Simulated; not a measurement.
# Li2O (111) on ZrC(111): work function and capacitance, part 3 of 4

Wanted: Δφ, ε and EOT of Li2O (111) on ZrC(111).

Plane-wave DFT, PBEsol, built-in PAW (the session's first sound run).

So far, work function, upper face (eV): step 2 (the bare metal) 4.50; step 3 (10 atoms, units 1) 2.94.

## Step 6: Film on the metal, relaxed, 13 atoms, units 2

System of this step: 2 units of Li2O (111) on ZrC(111). The cell holds 13 atoms: 4 Zr, 3 C, 4 Li and 2 O. Its edges and angles: a = 3.267 Å, b = 3.267 Å, c = 32.799 Å, α = 90.0°, β = 90.0°, γ = 120.0°. Regions: metal, 7 atoms (4 Zr and 3 C); film, 6 atoms (4 Li and 2 O). Vacuum lies along c.

The next thickness, treated alike, to see whether the work function has settled and what the added layers screen.

Contents of input.yaml:

```yaml
crystal:
  lattice:
    - [3.26683333, 0.0, 0.0]
    - [-1.63341666, 2.82916065, 0.0]
    - [0.0, 0.0, 32.7994529757]
  atoms:
    - { symbol: Zr, position: [0.66666667, 0.33333333, 0.2743948201] }
    - { symbol: C, position: [0.0, 0.0, 0.3163325908] }
    - { symbol: Zr, position: [0.33333333, 0.66666667, 0.3582703614] }
    - { symbol: C, position: [0.66666667, 0.33333333, 0.400208132] }
    - { symbol: Zr, position: [0.0, 0.0, 0.4421459026] }
    - { symbol: C, position: [0.33333333, 0.66666667, 0.4840836732] }
    - { symbol: Zr, position: [0.66666667, 0.33333333, 0.5260214438] }
    - { symbol: Li, position: [3.3e-09, 0.9999999967, 0.6036202989] }
    - { symbol: O, position: [0.6666666633, 0.3333333367, 0.6239511124] }
    - { symbol: Li, position: [0.3333333333, 0.6666666667, 0.6442819259] }
    - { symbol: Li, position: [0.6666666633, 0.3333333367, 0.6849435529] }
    - { symbol: O, position: [0.3333333333, 0.6666666667, 0.7052743664] }
    - { symbol: Li, position: [3.3e-09, 0.9999999967, 0.7256051799] }
kpoints:
  mp_grid: { grid: [12, 12, 1] }
hamiltonian:
  xc: pbesol
scf:
  occupations: { method: fermi_dirac, width: 0.1 }
  convergence: { dr2_threshold: 1.0e-09 }
efield:
  axis: 3
  dipole_correction: true
  ramp_position: 0.97
  ramp_width: 0.06
relax:
  f_tol: 0.01
  max_steps: 90
  constraints: [{ sites: [0, 1, 2] }]
output:
  dos: { projected: true, e_range: [-8, 6] }
  bader: true
  write_potential: true
  write_density: true
  volumetric_format: npy
  elf: true
```

Command:

```console
dft run input.yaml --threads 4 --pin off --max-ram 6144MiB --backend cpu --events-out ev --progress --plain --runs-dir out
```

Numbers of over 12 decimals in the logs are rounded to 6 here.

The program printed:

```text
[...]
Crystal: 13 atoms, lattice volume = 303.146 Å³
Basis set: ecut = 420 eV, 6049 PW (Γ), exchange–correlation on 48×48×450 points (8 copies of the dense FFT grid, shifted against one another)
Bands: 55, of which v1, the nominal top of the filled ones, is band 42 counted from 1 (41 counted from 0)
Symmetry: 6 space group operations
[...]
k-points: 19 of 144 (time reversal used)
[...]
SCF iter   1: F=—  HF=-19197.470957 eV  |F-HF|=—  |Δ(HF+E_count)|=         —  Δρ=7.86e-3  dr2=1.27e0  ethr=1.77e-3  p=0.124 e·Å  D=7.39e-2 V/Å  ΔV_dip=-2.42 eV  dr2_dipole=2.07e-1  V_vac-E_F(+/−)=2.27/4.69 eV  ⟨swp⟩=9.3  Hψ=4822  notcnv=0  defer=11
[...]
SCF iter  14: F=-19197.395426 eV  HF=-19197.395426 eV  |F-HF|=1.12e-9  |Δ(HF+E_count)|=   3.42e-9  Δρ=4.75e-7  dr2=9.33e-10  ethr=1.19e-12  p=0.136 e·Å  D=8.09e-2 V/Å  ΔV_dip=-2.65 eV  dr2_dipole=4.51e-11  V_vac-E_F(+/−)=1.74/4.40 eV  ⟨swp⟩=11.9  Hψ=6421  notcnv=0
SCF 1 converged in 14 iterations: F = -19197.395426 eV  dr2 = 9.33e-10
[...]
relax step   1: F+E_penalty+E_count = -19197.39542595 eV  Δ(F+E_penalty+E_count) = +0.000e0 eV  max|allowed force component| = 1.500e0 eV/Å  Δτ_max = 0.0000 Å  (14 SCF iters, accepted)
[...]
SCF iter  14: F=-19197.582834 eV  HF=-19197.582834 eV  |F-HF|=2.58e-9  |Δ(HF+E_count)|=   4.93e-9  Δρ=3.01e-7  dr2=3.35e-10  ethr=1.19e-12  p=0.116 e·Å  D=6.93e-2 V/Å  ΔV_dip=-2.27 eV  dr2_dipole=2.04e-11  V_vac-E_F(+/−)=2.13/4.40 eV  ⟨swp⟩=13.1  Hψ=6183  notcnv=0
SCF 2 converged in 14 iterations: F = -19197.582834 eV  dr2 = 3.35e-10
relax step   2: F+E_penalty+E_count = -19197.58283442 eV  Δ(F+E_penalty+E_count) = -1.874e-1 eV  max|allowed force component| = 9.758e-1 eV/Å  Δτ_max = 0.1908 Å  (14 SCF iters, accepted)
SCF iter   1: F=—  HF=-19197.806077 eV  |F-HF|=—  |Δ(HF+E_count)|=         —  Δρ=9.64e-3  dr2=2.62e0  ethr=3.10e-3  p=0.116 e·Å  D=6.93e-2 V/Å  ΔV_dip=-2.27 eV  dr2_dipole=6.27e-1  V_vac-E_F(+/−)=2.20/4.47 eV  ⟨swp⟩=4.3  Hψ=2862  notcnv=0  defer=11
[...]
SCF iter  15: F=-19197.636849 eV  HF=-19197.636849 eV  |F-HF|=4.47e-10  |Δ(HF+E_count)|=   2.32e-9  Δρ=3.15e-7  dr2=2.79e-10  ethr=1.19e-12  p=0.129 e·Å  D=7.68e-2 V/Å  ΔV_dip=-2.52 eV  dr2_dipole=1.73e-15  V_vac-E_F(+/−)=1.88/4.40 eV  ⟨swp⟩=8.1  Hψ=5488  notcnv=0
SCF 3 converged in 15 iterations: F = -19197.636849 eV  dr2 = 2.79e-10
relax step   3: F+E_penalty+E_count = -19197.63684873 eV  Δ(F+E_penalty+E_count) = -5.401e-2 eV  max|allowed force component| = 4.748e-1 eV/Å  Δτ_max = 0.1945 Å  (15 SCF iters, accepted)
[...]
relax step   4: F+E_penalty+E_count = -19197.68965216 eV  Δ(F+E_penalty+E_count) = -5.280e-2 eV  max|allowed force component| = 2.090e-1 eV/Å  Δτ_max = 0.1924 Å  (18 SCF iters, accepted)
[...]
relax step   5: F+E_penalty+E_count = -19197.73625282 eV  Δ(F+E_penalty+E_count) = -4.660e-2 eV  max|allowed force component| = 2.010e-1 eV/Å  Δτ_max = 0.1985 Å  (22 SCF iters, accepted)
[...]
relax step   6: F+E_penalty+E_count = -19197.77099481 eV  Δ(F+E_penalty+E_count) = -3.474e-2 eV  max|allowed force component| = 1.549e-1 eV/Å  Δτ_max = 0.1945 Å  (25 SCF iters, accepted)
[...]
relax step   7: F+E_penalty+E_count = -19197.78101825 eV  Δ(F+E_penalty+E_count) = -1.002e-2 eV  max|allowed force component| = 1.210e-1 eV/Å  Δτ_max = 0.1942 Å  (25 SCF iters, accepted)
[...]
relax step   8: F+E_penalty+E_count = -19197.78301238 eV  Δ(F+E_penalty+E_count) = -1.994e-3 eV  max|allowed force component| = 8.548e-2 eV/Å  Δτ_max = 0.0465 Å  (13 SCF iters, accepted)
[...]
relax step   9: F+E_penalty+E_count = -19197.78360556 eV  Δ(F+E_penalty+E_count) = -5.932e-4 eV  max|allowed force component| = 3.949e-2 eV/Å  Δτ_max = 0.0100 Å  (11 SCF iters, accepted)
SCF iter   1: F=—  HF=-19197.784159 eV  |F-HF|=—  |Δ(HF+E_count)|=         —  Δρ=2.45e-4  dr2=2.15e-3  ethr=1.79e-4  p=0.119 e·Å  D=7.10e-2 V/Å  ΔV_dip=-2.33 eV  dr2_dipole=2.01e-3  V_vac-E_F(+/−)=2.06/4.39 eV  ⟨swp⟩=1.6  Hψ=1385  notcnv=0  defer=5
[...]
SCF iter  11: F=-19197.783850 eV  HF=-19197.783850 eV  |F-HF|=1.67e-10  |Δ(HF+E_count)|=  1.71e-10  Δρ=1.11e-7  dr2=2.30e-10  ethr=1.19e-12  p=0.119 e·Å  D=7.10e-2 V/Å  ΔV_dip=-2.33 eV  dr2_dipole=5.63e-11  V_vac-E_F(+/−)=2.06/4.39 eV  ⟨swp⟩=9.9  Hψ=5677  notcnv=0
SCF 10 converged in 11 iterations: F = -19197.783850 eV  dr2 = 2.30e-10
relax step  10: F+E_penalty+E_count = -19197.78385026 eV  Δ(F+E_penalty+E_count) = -2.447e-4 eV  max|allowed force component| = 2.667e-3 eV/Å  Δτ_max = 0.0047 Å  (11 SCF iters, accepted)
[...]
SCF converged after 11 iterations
Free energy (F): -19197.783850 eV
[...]
Internal energy: -19197.591749 eV  (E = F + TS)
E sigma→0 (E₀):  -19197.687800 eV
Entropy (-TS):   -0.192101 eV (-14.777 meV/atom)
Fermi energy:    4.465036 eV
Dipole field:    D = 0.070981 V/Å  (p = 0.118914 e·Å, saw-weighted, corrected)
Work function:   Φ+ = 2.0585 eV   Φ− = 4.3868 eV
[...]
--- Forces (eV/Å), atoms counted from 1 ---
  atom   1  Zr     0.00000000     0.00000000     2.19234466
  atom   2  C     -0.00000000    -0.00000000    -1.69785185
  atom   3  Zr    -0.00000000    -0.00000000    -0.49300366
  atom   4  C      0.00000000    -0.00000000     0.00072023
  atom   5  Zr     0.00000000     0.00000000    -0.00120688
  atom   6  C      0.00000000    -0.00000000     0.00147154
  atom   7  Zr     0.00000000     0.00000000    -0.00184707
  atom   8  Li    -0.00000000     0.00000000    -0.00092024
  atom   9  O      0.00000000    -0.00000000    -0.00075612
  atom  10  Li     0.00000000    -0.00000000    -0.00060643
  atom  11  Li     0.00000000     0.00000000     0.00266701
  atom  12  O     -0.00000000     0.00000000    -0.00068521
  atom  13  Li    -0.00000000    -0.00000000    -0.00034132
  max |Σ_I F_I| component: 1.54e-5 eV/Å
--- Band table (eV; the first three rows and the last of 19) ---
  k-point 0: bands = [... 38 lower, 3.4533, 3.4533, 3.9341, 4.3415, 4.7538, 5.4367, 5.4367, 5.6712, ... 9 higher]
  k-point 1: bands = [... 38 lower, 3.0229, 3.3949, 3.9640, 4.4631, 4.7776, 5.0603, 5.5377, 5.5794, ... 9 higher]
  k-point 2: bands = [... 38 lower, 2.5100, 3.2537, 3.8736, 4.3341, 4.6939, 4.8325, 5.2503, 5.8766, ... 9 higher]
  k-point 18: bands = [... 38 lower, 1.8774, 2.0651, 4.1121, 4.4467, 4.7261, 4.8882, 6.9604, 7.2886, ... 9 higher]
--- Relaxed structure (10 steps of the walk, 10 accepted, 0 SCFs on fresh bases) ---
  F+E_penalty+E_count = -19197.78385026 eV   max|allowed force component| = 2.667e-3 eV/Å
  atoms:
    - { symbol: Zr, position: [0.666667, 0.333333, 0.274395] }
    - { symbol: C, position: [-2.99876764349829e-17, 1.7080354292608513e-17, 0.316333] }
    - { symbol: Zr, position: [0.333333, 0.666667, 0.3582703614] }
    - { symbol: C, position: [0.666667, 0.333333, 0.399639] }
    - { symbol: Zr, position: [-3.30098579131024e-17, 1.5569263553548767e-17, 0.438624] }
    - { symbol: C, position: [0.333333, 0.666667, 0.484193] }
    - { symbol: Zr, position: [0.666667, 0.333333, 0.519386] }
    - { symbol: Li, position: [-1.1102230246251565e-16, 1.0, 0.582974] }
    - { symbol: O, position: [0.666667, 0.333333, 0.596538] }
    - { symbol: Li, position: [0.333333, 0.666667, 0.617404] }
    - { symbol: Li, position: [0.666667, 0.333333, 0.658350] }
    - { symbol: O, position: [0.333333, 0.666667, 0.676892] }
    - { symbol: Li, position: [-1.1102230246251565e-16, 1.0, 0.698088] }
--- Bader charges: 13 sites ---
  site symbol  charge [e]  shift [e]
     0     Zr      1.0112     0.0007
     1      C     -1.9109     0.0014
     2     Zr      1.8132     0.0013
     3      C     -1.8993     0.0013
     4     Zr      1.7910     0.0012
     5      C     -1.8995     0.0011
     6     Zr      1.1579     0.0006
     7     Li      0.8165     0.0009
     8      O     -1.6771     0.0018
     9     Li      0.8474     0.0010
    10     Li      0.8494     0.0010
    11      O     -1.7660     0.0019
    12     Li      0.8661     0.0008
  estimated error of the sums over rays = 7.0e-4 e
```

Elapsed: 2.6 min, on 4 threads of Arm Neoverse V1, shared host; peak memory 0.95 GiB.

Relaxation path:

```
step  energy less that of the first step (eV)  largest force component (eV/Å)
   1                                   0.0000                          1.5002
   2                                  -0.1874                          0.9758
   3                                  -0.2414                          0.4748
   4                                  -0.2942                          0.2090
   5                                  -0.3408                          0.2010
   6                                  -0.3756                          0.1549
   7                                  -0.3856                          0.1210
   8                                  -0.3876                          0.0855
   9                                  -0.3882                          0.0395
  10                                  -0.3884                          0.0027
```

The run keeps the 6 symmetry operations that it works with, so distortions that break them were not tested.

The atoms that moved most (Å):

```
atom     dx     dy      dz  length
 O12  0.000  0.000  -0.931   0.931
Li13  0.000  0.000  -0.903   0.903
  O9  0.000  0.000  -0.899   0.899
Li10  0.000  0.000  -0.882   0.882
Li11  0.000  0.000  -0.872   0.872
 Li8  0.000  0.000  -0.677   0.677
 Zr7  0.000  0.000  -0.218   0.218
 Zr5  0.000  0.000  -0.116   0.116
```

This step gave:

```yaml
energy_at_zero_smearing: -19197.6878 eV
work_function_upper_face: 2.059 eV
work_function_lower_face: 4.387 eV
dipole_along_the_normal: 0.1189 e·Å
step_between_the_vacuum_levels: -2.328 eV
```

The density of states has structure finer than the step of the table below, so its rows give means over 0.25 eV, whole bins alone (the curve runs from -8 to 2 eV). Peaks (eV: height): -4.040: 19.2, -3.890: 22.5, -3.020: 13.4, -2.670: 17.9, -2.560: 13.7, -2.460: 14.1, 0.390: 17.8.

Density of states against energy, zero at the Fermi level; means over each step:

energy (eV), density of states (states/eV a cell) and a bar:
```
    -6.25        0.0 
    -6.00        2.2 #####
    -5.75        5.3 ############
    -5.50        2.6 ######
    -5.25        4.9 ###########
    -5.00        8.1 ##################
    -4.75        7.3 ################
    -4.50        6.4 ##############
    -4.25        7.9 #################
    -4.00       13.7 ##############################
    -3.75        5.3 ############
    -3.50        3.5 ########
    -3.25        6.6 ##############
    -3.00        7.5 ################
    -2.75       11.5 #########################
    -2.50       10.6 #######################
    -2.25        9.3 ####################
    -2.00        3.8 ########
    -1.75        1.5 ###
    -1.50        1.3 ###
    -1.25        1.0 ##
    -1.00        2.5 #####
    -0.75        2.9 ######
    -0.50        2.1 #####
    -0.25        4.4 ##########
     0.00        7.5 ################
     0.25        5.1 ###########
     0.50        6.1 #############
     0.75        2.4 #####
     1.00        1.2 ###
     1.25        1.9 ####
     1.50        3.1 #######
     1.75        3.2 #######
```

Projected DOS per atom over height of the atomic layer and energy from the Fermi level. Layers: Zr C Zr C Zr C Zr LiO Li Li O Li from below.

Ten even steps from '_' (0.00 states/eV) to '@' (4.22 states/eV), each cell a mean:
```
::__________..__________
..______________________
________________________
==______..__--__________
++__________==__________
::__________..__________
..______________________
________________________
..__....________________
::----==::::::__________
::--::==--++::__________
..--......--..__________
__..________________##__
................____@@__
______________::____==__
______________==____--__
______________::____..__
______________::________
________________________
________________________
________________________
________________________
```
Columns: height of the atomic layer (Å) from 9 to 22.9 (not evenly spaced); rows upwards: energy from the Fermi level (eV) from -7.95 to 1.95.

Valence density in the ca plane at fractional y = 0.333, with atoms of Zr and C and O and Li within 0.2 Å of it. It is the smooth field of the valence electrons, not physical close to the nuclei.

Ten even steps from '0' (0.0 e/Å³) to '9' (3.9 e/Å³), each cell a mean:
```
00000000000000000012431000000011110000001243
00000000000000000037983100000123321000002799
00000000000000000049895100000134421000003989
00000000000000000027983000000123321000002698
00000000000000000002321000000011110000001232
00000000000000000000000010011000001110010000
00000000000000000000000111111100001111111000
00000000000000000000000000011000001110010000
```
Columns run along c (16.0 Å, from fractional 0.05 to 0.54 of the cell), rows up along a (3.3 Å). Atoms in or near the plane, at fractional coordinates: Zr at (0.27, 0.67), C at (0.40, 0.67), Zr at (0.52, 0.67).

Electrostatic potential energy in the ca plane at fractional y = 0.333, with atoms of Zr and C and O and Li within 0.2 Å of it. With pseudopotentials it is smooth inside the atoms' cores, unlike the true potential.

Values in eV, 5 rows by 16 columns, each cell a mean:
```
  3   3  -1  -9   2   4 -17 -27   2  -8   3  -4   3   6   6   7
  1   6 -14 -37   5   4 -35 -47  -1 -38  -6 -23  -3   6   6   7
  3   3  -2 -10   3   4 -18 -28   2  -9   2  -5   2   6   6   7
  3  -5  -2   2  -7   2   2   1   4   3   3   5   5   5   6   7
  3  -5  -2   2  -8   2   3   2   4   3   3   5   5   5   6   7
```
Columns run along c (16.0 Å, from fractional 0.31 to 0.80 of the cell; values clipped at the 3rd and 97th percentile), rows up along a (3.3 Å). Atoms in or near the plane, at fractional coordinates: C at (0.40, 0.67), Zr at (0.52, 0.67), O at (0.60, 0.67), Li at (0.66, 0.67).

ELF in the ca plane at fractional y = 0.333, with atoms of Zr and C and O and Li within 0.2 Å of it. It is the smooth field of the valence electrons, not physical close to the nuclei.

Values, 5 rows by 16 columns, each cell a mean:
```
0.00 0.00 0.00 0.01 0.08 0.14 0.26 0.66 0.31 0.25 0.33 0.72 0.45 0.21 0.30 0.64
0.00 0.00 0.00 0.01 0.05 0.06 0.42 0.50 0.37 0.23 0.56 0.39 0.66 0.27 0.35 0.50
0.00 0.00 0.00 0.01 0.08 0.14 0.27 0.67 0.31 0.24 0.34 0.72 0.46 0.21 0.31 0.66
0.00 0.00 0.00 0.02 0.15 0.40 0.29 0.22 0.54 0.33 0.25 0.32 0.23 0.26 0.58 0.25
0.00 0.00 0.00 0.02 0.15 0.41 0.30 0.21 0.56 0.33 0.24 0.30 0.24 0.28 0.59 0.24
```
Columns run along c (16.0 Å, from fractional 0.05 to 0.54 of the cell), rows up along a (3.3 Å). Atoms in or near the plane, at fractional coordinates: Zr at (0.27, 0.67), C at (0.40, 0.67), Zr at (0.52, 0.67).

The relaxation took 10 steps and lowered the energy by 0.39 eV; the largest force on the free atoms ends at 0.0027 eV/Å.

The work function is now 2.06 eV, -2.44 eV from the bare metal.

## Step 7: Atoms held, 13 atoms, units 2, field 0.1 V/Å

Contents of input.yaml:

```yaml
crystal:
  lattice:
    - [3.2668333279, -2.9e-09, 0.0]
    - [-1.6334166614, 2.8291606533, 0.0]
    - [0.0, 0.0, 32.7994529757]
  atoms:
    - { symbol: Zr, position: [0.6666666667, 0.3333333333, 0.2743948201] }
    - { symbol: C, position: [0.0, 0.0, 0.3163325908] }
    - { symbol: Zr, position: [0.3333333333, 0.6666666667, 0.3582703614] }
    - { symbol: C, position: [0.6666666667, 0.3333333333, 0.3996389908] }
    - { symbol: Zr, position: [0.0, 0.0, 0.4386238764] }
    - { symbol: C, position: [0.3333333333, 0.6666666667, 0.4841932271] }
    - { symbol: Zr, position: [0.6666666667, 0.3333333333, 0.5193856823] }
    - { symbol: Li, position: [0.0, 1.0, 0.5829741177] }
    - { symbol: O, position: [0.6666666667, 0.3333333333, 0.5965375228] }
    - { symbol: Li, position: [0.3333333333, 0.6666666667, 0.6174035156] }
    - { symbol: Li, position: [0.6666666667, 0.3333333333, 0.6583501008] }
    - { symbol: O, position: [0.3333333333, 0.6666666667, 0.6768918001] }
    - { symbol: Li, position: [0.0, 1.0, 0.6980881019] }
kpoints:
  mp_grid: { grid: [12, 12, 1] }
hamiltonian:
  xc: pbesol
scf:
  occupations: { method: fermi_dirac, width: 0.1 }
  convergence: { dr2_threshold: 1.0e-10 }
efield:
  axis: 3
  dipole_correction: true
  ramp_position: 0.97
  ramp_width: 0.06
  amplitude: 0.1
output:
  write_potential: true
  write_density: true
  volumetric_format: npy
```

The program printed:

```text
[...]
Crystal: 13 atoms, lattice volume = 303.146 Å³
Basis set: ecut = 420 eV, 6049 PW (Γ)
Bands: 55, of which v1, the nominal top of the filled ones, is band 42 counted from 1 (41 counted from 0)
Symmetry: 6 space group operations
[...]
k-points: 19 of 144 (time reversal used)
[...]
k-point 0: bands = [... 38 lower, 3.4715, 3.4715, 3.9348, 4.3820, 4.7692, 5.4547, 5.4547, 5.6925, ... 9 higher]
  k-point 1: bands = [... 38 lower, 3.0404, 3.4130, 3.9676, 4.5032, 4.7923, 5.0782, 5.5552, 5.5975, ... 9 higher]
  k-point 2: bands = [... 38 lower, 2.5280, 3.2717, 3.8838, 4.3491, 4.7112, 4.8716, 5.2649, 5.8903, ... 9 higher]
  k-point 18: bands = [... 38 lower, 1.8956, 2.0827, 4.1302, 4.4649, 4.7442, 4.9054, 6.9783, 7.3036, ... 9 higher]
[key lines of the parts left out:]
SCF converged after 28 iterations
Free energy (F): -19197.801013 eV
Fermi energy:    4.482821 eV
Dipole field:    D = 0.132304 V/Å  (p = 0.221647 e·Å, saw-weighted, corrected)
```

Run time: 35 s. Hardware: 4 threads; peak memory 0.91 GiB; 2.3 min of CPU time.

The dipole is 0.222 e·Å.

## Step 8: Single point, 13 atoms, units 2, field -0.1 V/Å

input.yaml, as its differences from that of step 7:

```diff
@@ -31,3 +31,3 @@
   ramp_width: 0.06
-  amplitude: 0.1
+  amplitude: -0.1
 output:
```

The program printed:

```text
[...]
Crystal: 13 atoms, lattice volume = 303.146 Å³
Basis set: ecut = 420 eV, 6049 PW (Γ)
Bands: 55, of which v1, the nominal top of the filled ones, is band 42 counted from 1 (41 counted from 0)
Symmetry: 6 space group operations
[...]
k-points: 19 of 144 (time reversal used)
[...]
k-point 0: bands = [... 38 lower, 3.4323, 3.4323, 3.9302, 4.2998, 4.7356, 5.4157, 5.4157, 5.6395, ... 9 higher]
  k-point 1: bands = [... 38 lower, 3.0023, 3.3739, 3.9574, 4.4219, 4.7600, 5.0393, 5.5164, 5.5584, ... 9 higher]
  k-point 2: bands = [... 38 lower, 2.4890, 3.2328, 3.8603, 4.3162, 4.6734, 4.7927, 5.2327, 5.8597, ... 9 higher]
  k-point 18: bands = [... 38 lower, 1.8563, 2.0445, 4.0911, 4.4254, 4.7050, 4.8679, 6.9395, 7.2706, ... 9 higher]
[key lines of the parts left out:]
SCF converged after 29 iterations
Free energy (F): -19197.777264 eV
Fermi energy:    4.444262 eV
Dipole field:    D = 0.009078 V/Å  (p = 0.015207 e·Å, saw-weighted, corrected)
```

It took 38 s on 4 threads; peak memory 0.92 GiB.

The dipole is 0.0152 e·Å.

(Part 3 of 4 ends here.)

[Logs are printed without paths, hosts, clocks, repeated set-up lines and the standing remarks that a program may print on its own settings, such as how far it seeks lower states.]

[Hosts, paths, dates, database ids (printed as entryN), source tags and the programs' standing remarks are cut or masked in the printed files.]

[Maps of the electrostatic potential energy from the program leave out the sawtooth potential of an applied field or a dipole correction, so their vacuum need not be flat; planar profiles and work functions include it.]
